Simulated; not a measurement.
# The MXene Ti3N2 with S ends: bands and core levels, part 3 of 4

What would XPS and angle-resolved spectra of the MXene Ti3N2 with S ends look like?

DFT, PBEsol, plane-wave PAW, default files, scalar-relativistic (the session's first sound run).

So far, work function, upper face (eV): step 2 (relaxation) 5.68.

In doubt: the core-hole state may not be the lowest (step 4), which bears on core levels.

## Step 3: Bands by layer (continued)

Regions along c: top from 13.2 to 19.3 Å, middle from 9.6 to 13.2 Å.

States with weight above 0.08 nearest the zero at K of the zone, within the window kept, -7.4 to 1.7 eV (levels that the program groups as degenerate share a row):

| E (eV) | weight, total | weight, top | weight, middle | spin |
| --- | --- | --- | --- | --- |
| -2.80 | 1.00 | 0.48 | 0.04 | down |
| -2.80 | 1.00 | 0.48 | 0.04 | up |
| -2.78 | 1.00 | 0.49 | 0.03 | down |
| -2.78 | 1.00 | 0.49 | 0.03 | up |
| 0.71 | 1.00 | 0.14 | 0.71 | down |
| 0.71 | 1.00 | 0.14 | 0.71 | up |
| 0.76 | 2.00 | 0.40 | 1.19 | down |
| 0.76 | 2.00 | 0.40 | 1.19 | up |
| 1.67 | 1.00 | 0.42 | 0.16 | down |
| 1.67 | 1.00 | 0.42 | 0.16 | up |

States with weight above 0.08 nearest the zero at Γ of the zone, within the window kept, -7.4 to 1.7 eV (levels that the program groups as degenerate share a row):

| E (eV) | weight, total | weight, top | weight, middle | spin |
| --- | --- | --- | --- | --- |
| -0.80 | 2.00 | 0.72 | 0.55 | down |
| -0.80 | 2.00 | 0.72 | 0.55 | up |
| -0.25 | 2.00 | 0.43 | 1.14 | down |
| -0.25 | 2.00 | 0.43 | 1.14 | up |
| 0.09 | 1.00 | 0.20 | 0.59 | down |
| 0.09 | 1.00 | 0.20 | 0.59 | up |
| 0.14 | 2.00 | 0.79 | 0.42 | down |
| 0.14 | 2.00 | 0.79 | 0.42 | up |
| 0.72 | 2.00 | 0.86 | 0.27 | down |
| 0.72 | 2.00 | 0.86 | 0.27 | up |

The largest force component on a free atom is 0.083 eV/Å, so the geometry isn't quite at rest for these settings. The starting moments died away, so the state found is non-magnetic. At the Fermi level the DOS is 1.98 states/eV a cell, and on the broadened curves Ti 3d holds 74 % of the total there.

## Step 4: Core holes

System of this step: Ti3S2N2. The cell holds 28 atoms: 8 S, 12 Ti and 8 N. Its edges and angles: a = 6.180 Å, b = 6.180 Å, c = 22.800 Å, α = 90.0°, β = 90.0°, γ = 120.0°. It derives from Ti3N2. How the cell was made: MXene sheet; termination: S; lattice typed at the start. Regions: L1, 4 atoms (4 S); L2, 4 atoms (4 Ti); L3, 4 atoms (4 N); in, 8 atoms (4 Ti and 4 N); rest, 8 atoms (4 Ti and 4 S). Vacuum lies along c.

XPS shifts tell sites apart. Each chosen atom gets a core hole in a self-consistent pass of its own, in a cell repeated 2×2×1 to part the hole from its images.

Input file input.yaml:

```yaml
crystal:
  lattice:
    - [6.1795105903, 0.0, 0.0]
    - [-3.0897552952, 5.3516131542, 0.0]
    - [0.0, 0.0, 22.8]
  atoms:
    - { symbol: S, position: [0.3333333333, 0.1666666667, 0.6708395942] }
    - { symbol: S, position: [0.3333333333, 0.6666666667, 0.6708395942] }
    - { symbol: S, position: [0.8333333333, 0.1666666667, 0.6708395942] }
    - { symbol: S, position: [0.8333333333, 0.6666666667, 0.6708395942] }
    - { symbol: Ti, position: [0.1666666667, 0.3333333333, 0.6018696568], spin: -0.6 }
    - { symbol: Ti, position: [0.1666666667, 0.8333333333, 0.6018696568], spin: -0.6 }
    - { symbol: Ti, position: [0.6666666667, 0.3333333333, 0.6018696568], spin: -0.6 }
    - { symbol: Ti, position: [0.6666666667, 0.8333333333, 0.6018696568], spin: -0.6 }
    - { symbol: "N", position: [0.0, 0.0, 0.5527441344] }
    - { symbol: "N", position: [0.0, 0.5, 0.5527441344] }
    - { symbol: "N", position: [0.5, 0.0, 0.5527441344] }
    - { symbol: "N", position: [0.5, 0.5, 0.5527441344] }
    - { symbol: Ti, position: [0.3333333333, 0.1666666667, 0.5], spin: -0.6 }
    - { symbol: Ti, position: [0.3333333333, 0.6666666667, 0.5], spin: -0.6 }
    - { symbol: Ti, position: [0.8333333333, 0.1666666667, 0.5], spin: -0.6 }
    - { symbol: Ti, position: [0.8333333333, 0.6666666667, 0.5], spin: -0.6 }
    - { symbol: "N", position: [0.1666666667, 0.3333333333, 0.4472558656] }
    - { symbol: "N", position: [0.1666666667, 0.8333333333, 0.4472558656] }
    - { symbol: "N", position: [0.6666666667, 0.3333333333, 0.4472558656] }
    - { symbol: "N", position: [0.6666666667, 0.8333333333, 0.4472558656] }
    - { symbol: Ti, position: [0.0, 0.0, 0.3981303432], spin: -0.6 }
    - { symbol: Ti, position: [0.0, 0.5, 0.3981303432], spin: -0.6 }
    - { symbol: Ti, position: [0.5, 0.0, 0.3981303432], spin: -0.6 }
    - { symbol: Ti, position: [0.5, 0.5, 0.3981303432], spin: -0.6 }
    - { symbol: S, position: [0.3333333333, 0.1666666667, 0.3291604058] }
    - { symbol: S, position: [0.3333333333, 0.6666666667, 0.3291604058] }
    - { symbol: S, position: [0.8333333333, 0.1666666667, 0.3291604058] }
    - { symbol: S, position: [0.8333333333, 0.6666666667, 0.3291604058] }
magnetization:
  spin_polarized: true
kpoints:
  mp_grid: { grid: [6, 6, 1] }
scf:
  occupations: { method: fermi_dirac, width: 0.05 }
  n_extra_bands: 8
hamiltonian:
  xc: pbesol
  pseudopotentials: { kind: paw }
output:
  forces: true
  write_potential: true
  volumetric_format: []
  core_levels:
    shells: { Ti: "2p", S: "2p", "N": "1s" }
    counted_from: fermi_level
```

The run is started by

```console
> dft run input.yaml --threads 8 --pin off --max-ram 12288MiB --backend cpu --events-out ev --progress --plain --runs-dir out
```

Numbers of over 12 decimals in the logs are rounded to 6 here.

The log of the run:

```text
Warning: the band count 124 (scf.n_extra_bands) hosts the net moment |M| = 7.2000 μB (N_el = 232) but caps the reachable moment at 2·n_bands − N_el = 16.0000 μB, below the 148 bands that the automatic rule leaves for it — a moment growing past the seed, or the majority channel's smearing tail, pins there with fewer empty majority states than that count leaves; raise or omit scf.n_extra_bands unless the cap is intended
[...]
Crystal: 28 atoms, lattice volume = 754.004 Å³
Basis set: ecut = 420 eV, 14771 PW (Γ), exchange–correlation on 90×90×320 points (8 copies of the dense FFT grid, shifted against one another)
Bands: 124, of which v1, the nominal top of the filled ones, is band 116 counted from 1 (115 counted from 0)
Symmetry: 48 space group operations
[...]
k-points: 7 of 36
[...]
Starting moments: Σ|m| = 7.2 μB on 12 of 28 sites
[...]
SCF iter   1: F=—  HF=-39859.302309 eV  |F-HF|=—  |Δ(HF+E_count)|=         —  Δρ=5.46e-2 (↑3.98e-2 ↓5.46e-2)  dr2=8.90e1  dr2_m=1.99e0  M=-1.460 μB ∫|m|=2.116 μB  β_m=0.30  ethr=3.10e-3  ⟨swp⟩=8.6  Hψ=8890  notcnv=0
[...]
SCF iter   7: F=—  HF=-39839.304604 eV  |F-HF|=—  |Δ(HF+E_count)|=   1.97e-2  Δρ=3.31e-3 (↑3.31e-3 ↓3.31e-3)  dr2=3.81e-4  dr2_m=7.56e-2  M=-0.463 μB ∫|m|=0.794 μB  β_m=0.30  ethr=6.37e-7  ⟨swp⟩=2.6  Hψ=3523  notcnv=0
[...]
spin-set hold released at iteration 7 (site moments contracting): the magnetisation degrees of freedom join the quasi-Newton model from the next iteration; the mixer history was flushed
SCF iter   8: F=—  HF=-39839.316936 eV  |F-HF|=—  |Δ(HF+E_count)|=   1.23e-2  Δρ=2.60e-3 (↑2.60e-3 ↓2.59e-3)  dr2=1.40e-4  dr2_m=4.66e-2  M=-0.377 μB ∫|m|=0.660 μB  β_m=0.60  ethr=1.64e-7  ⟨swp⟩=3.0  Hψ=3828  notcnv=0
[...]
SCF iter  16: F=-39839.339695 eV  HF=-39839.339695 eV  |F-HF|=2.84e-10  |Δ(HF+E_count)|=  5.97e-10  Δρ=1.57e-7 (↑1.02e-7 ↓1.57e-7)  dr2=1.01e-10  dr2_m=1.02e-10  M=-0.000 μB ∫|m|=0.000 μB  ethr=2.59e-12  ⟨swp⟩=7.1  Hψ=11471  notcnv=0
SCF 1 converged in 16 iterations: F = -39839.339695 eV  dr2 = 1.01e-10
[...]
── core hole 1/4: 2p of S 0 ──
── 2p of S 0: 160.717 eV over the cell without the hole, in 11 iterations ──
── core hole 2/4: 2p of Ti 4 ──
── 2p of Ti 4: 454.211 eV over the cell without the hole, in 13 iterations ──
── core hole 3/4: 1s of N 8 ──
── 1s of N 8: 394.861 eV over the cell without the hole, in 12 iterations ──
── core hole 4/4: 2p of Ti 12 ──
── 2p of Ti 12: 454.280 eV over the cell without the hole, in 14 iterations ──
SCF converged after 16 iterations
Magnetization: -0.0000 μB (116.0000 up, 116.0000 down)
Absolute magnetization: 0.0000 μB (∫|ρ↑−ρ↓|, with the PAW one-centre terms)
[...]
Per-site moments (μB) at R_I (Å): [(-8.767878287745696e-7, 0.980935), (-8.767878286780418e-7, 0.980935), (-8.767878287550998e-7, 0.980935), (-8.767878287021993e-7, 0.980935), (1.3127417453637133e-6, 0.868872), (1.3127417453594017e-6, 0.868872), (1.3127417453533295e-6, 0.868872), (1.312741745403001e-6, 0.868872), (-6.459881913742067e-7, 0.868872), (-6.459881913382236e-7, 0.868872), (-6.45988191317154e-7, 0.868872), (- [...]
Free energy (F): -39839.339695 eV
[...]
Internal energy: -39839.254540 eV  (E = F + TS)
E sigma→0 (E₀):  -39839.297117 eV
Entropy (-TS):   -0.085154 eV (-3.041 meV/atom)
Fermi energy:    2.955065 eV
[...]
--- Forces (eV/Å), atoms counted from 1 ---
  atom   1  S      0.00000000     0.00000000     0.00528297
  atom   2  S      0.00000000    -0.00000000     0.00528297
  atom   3  S      0.00000000     0.00000000     0.00528297
  atom   4  S      0.00000000     0.00000000     0.00528297
  atom   5  Ti     0.00000000     0.00000000    -0.00803748
  atom   6  Ti     0.00000000     0.00000000    -0.00803748
  atom   7  Ti     0.00000000     0.00000000    -0.00803748
  atom   8  Ti     0.00000000     0.00000000    -0.00803748
  atom   9  N     -0.00000000    -0.00000000    -0.01081611
  atom  10  N     -0.00000000     0.00000000    -0.01081611
  atom  11  N     -0.00000000    -0.00000000    -0.01081611
  atom  12  N     -0.00000000    -0.00000000    -0.01081611
  atom  13  Ti    -0.00000000     0.00000000    -0.00000000
  atom  14  Ti    -0.00000000     0.00000000    -0.00000000
  atom  15  Ti    -0.00000000     0.00000000    -0.00000000
  atom  16  Ti    -0.00000000     0.00000000    -0.00000000
  atom  17  N      0.00000000     0.00000000     0.01081611
  atom  18  N      0.00000000    -0.00000000     0.01081611
  atom  19  N      0.00000000     0.00000000     0.01081611
  atom  20  N      0.00000000     0.00000000     0.01081611
  atom  21  Ti    -0.00000000    -0.00000000     0.00803748
  atom  22  Ti    -0.00000000    -0.00000000     0.00803748
  atom  23  Ti    -0.00000000    -0.00000000     0.00803748
  atom  24  Ti    -0.00000000    -0.00000000     0.00803748
  atom  25  S     -0.00000000    -0.00000000    -0.00528297
  atom  26  S     -0.00000000     0.00000000    -0.00528297
  atom  27  S     -0.00000000    -0.00000000    -0.00528297
  atom  28  S     -0.00000000    -0.00000000    -0.00528297
  max |Σ_I F_I| component: 1.73e-17 eV/Å
--- Band table (eV; the first three rows and the last of 14) ---
  k-point 0 ↑: bands = [... 112 lower, 2.1510, 2.7021, 2.7021, 2.9559, 2.9559, 2.9559, 3.0462, 3.0932, ... 4 higher]
  k-point 1 ↑: bands = [... 112 lower, 2.1346, 2.1371, 2.3250, 2.7776, 2.9935, 3.2898, 3.3081, 3.3081, ... 4 higher]
  k-point 2 ↑: bands = [... 112 lower, 2.0877, 2.2422, 2.3151, 2.3151, 3.1141, 3.3618, 3.5464, 3.6964, ... 4 higher]
  k-point 6 ↓: bands = [... 112 lower, 2.6150, 2.6150, 2.6150, 2.8966, 2.8966, 2.8966, 3.6635, 3.7096, ... 4 higher]
--- Core levels from the Fermi level (as output.core_levels.counted_from types it; a hole's nearest image at 6.2 Å) ---
  atom         alike  shell      binding/eV   shift/eV difference/eV images/eV   SCF
  S 0              8     2p         160.717     +0.000       160.717         –    11
  Ti 4             8     2p         454.211     -0.069       454.211         –    13
  N 8              8     1s         394.861     +0.000       394.861         –    12
  Ti 12            4     2p         454.280     +0.000       454.280         –    14
  the dataset of S with a 2p hole: scattering error 0.001 eV (0.001 eV in the local channel); free atom: scalar-relativistic, large and small components
  the two lines of S's 2p: 2p1/2 +0.804 eV and 2p3/2 -0.402 eV off its levels, 1 : 2 in strength
  the dataset of Ti with a 2p hole: scattering error 0.003 eV; free atom: scalar-relativistic, large and small components
  the two lines of Ti's 2p: 2p1/2 +3.743 eV and 2p3/2 -1.871 eV off its levels, 1 : 2 in strength
  the dataset of N with a 1s hole: scattering error 0.002 eV (0.002 eV in the local channel); free atom: scalar-relativistic, large and small components
  S 0 2p: seeded_moment_not_kept
  Ti 4 2p: seeded_moment_not_kept
  N 8 1s: seeded_moment_not_kept
```

The job ended after 4.4 min (8 threads of Arm Neoverse N1, shared host; peak memory 4.5 GiB; 35 min of CPU time).

Numbers from this step:

```
free energy               : -39839.3397 eV
energy at zero smearing   : -39839.2971 eV
smearing term TS          : 0.08515 eV
Fermi energy              : 2.955 eV
symmetry operations       : 48
work function, upper face : 5.675 eV
work function, lower face : 5.675 eV
```

Levels are total-energy differences with one electron taken from the core. The electron goes to the Fermi level, so the difference is a binding energy from E_F. The hole's nearest image is 6.2 Å away.

| atom | region | shell | level (eV) | shift (eV) | potential at nucleus, shift (V) | j lines (eV) | doubts |
| --- | --- | --- | --- | --- | --- | --- | --- |
| S1 | layer 1 | 2p | 160.72 | - | +0.00 | 161.52 / 160.31 | seeded moment not kept |
| Ti5 | layer 2 | 2p | 454.21 | -0.07 | -0.39 | 457.95 / 452.34 | seeded moment not kept |
| N9 | layer 3 | 1s | 394.86 | - | +0.00 | - | seeded moment not kept |
| Ti13 | inner group | 2p | 454.28 | +0.00 | +0.00 | 458.02 / 452.41 | - |

Levels of p, d and f shells are means over their two j lines, weighted by degeneracy; the splitting comes from the atom's own solve. Shifts count from the last listed atom of each element. A higher potential at the nucleus binds core electrons more tightly, so that column is a rough initial-state shift.

The intensity has structure finer than the step of the table below, so its rows give means over 0.5 eV, whole bins alone (the curve runs from 451 to 460 eV). Peaks (eV: height): 452.37: 100, 458.00: 50.

The Ti 2p lines of the listed atoms alone (other atoms of the cell aren't counted), as Gaussians 0.5 eV wide, no depth weighting. Intensity against Ti 2p level; means over each step:

| Ti 2p level (eV) | intensity (%) |
| --- | --- |
| 451.5 | 0.207 |
| 452.0 | 30.4 |
| 452.5 | 72.9 |
| 453.0 | 4.43 |
| 453.5 | 0.00271 |
| 454.0 | 0 |
| 454.5 | 0 |
| 455.0 | 0 |
| 455.5 | 0 |
| 456.0 | 0 |
| 456.5 | 0 |
| 457.0 | 0.0174 |
| 457.5 | 7.29 |
| 458.0 | 40.6 |
| 458.5 | 6.05 |
| 459.0 | 0.0114 |

The starting moments have collapsed: the run ends non-magnetic.

(Continued in part 4 of 4.)

[Logs are printed without paths, hosts, clocks, repeated set-up lines and the standing remarks that a program may print on its own settings, such as how far it seeks lower states.]

[Hosts, paths, dates, database ids (printed as entryN), source tags and the programs' standing remarks are cut or masked in the printed files.]

[Maps of the electrostatic potential energy from the program leave out the sawtooth potential of an applied field or a dipole correction, so their vacuum need not be flat; work functions include it.]
